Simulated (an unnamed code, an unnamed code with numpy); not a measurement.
# Calculated records

```json
{"subject": "Band extrema and thermoelectric coefficients of BN", "lattice_ang": [[0.0, 1.8044, 1.8044], [1.8044, 0.0, 1.8044], [1.8044, 1.8044, 0.0]], "atoms": [["B", 0.0, 0.0, 0.0], ["N", 0.25, 0.25, 0.25]], "method": "DFT r2SCAN, scalar-relativistic, plane waves, PAW; PAW set soft_1", "program": "unnamed code and the unnamed code with numpy post-processing", "settings_of_one_run": "cutoff 600 eV, 10×10×10 k-mesh, fixed occupations, PAW set soft 1", "cost": "5 runs, 15 s in all on 4 threads of AMD EPYC (Zen 3), shared host (the runs of this entry)", "notes": "At 300 K and 1e18 cm⁻³ the holes give a Lorenz number of 2.38e-8 V²/K², against 1.86e-8 for one parabolic band: non-parabolic or further bands raise it, and so does an edge that the interpolation resolves poorly, so the value is rough. Semilocal functionals usually give gaps that are too small, and light masses that are too light along with them. Without spin–orbit coupling the valence top is threefold; the coupling would split off one band and change the heavy-hole masses.", "results": {"gap": "4.995 eV, indirect", "valence_band_maximum": "Γ", "conduction_band_minimum": "X", "electron_masses_m": "0.291, 0.291, 0.871", "electron_valleys": "3", "hole_masses_along_100_from_the_top_branch_down_m": "0.504, 0.504, 0.445", "hole_masses_along_111_from_the_top_branch_down_m": "1.21, 1.21, 0.219", "seebeck_coefficient_at_300_k_n_type_1e19_cm_minus3_x_y_z": "-281, -281, -281 µV/K", "seebeck_coefficient_at_300_k_p_type_1e19_cm_minus3_x_y_z": "382, 382, 382 µV/K"}}
```

[Launcher and loader lines and one remark on files are left out of these logs.]

[Logs are printed without paths, hosts, clocks, repeated set-up lines and the standing remarks that a program may print on its own settings, such as how far it seeks lower states.]

[Hosts, paths, dates, database ids (printed as entryN), source tags and the programs' standing remarks are cut or masked in the printed files.]
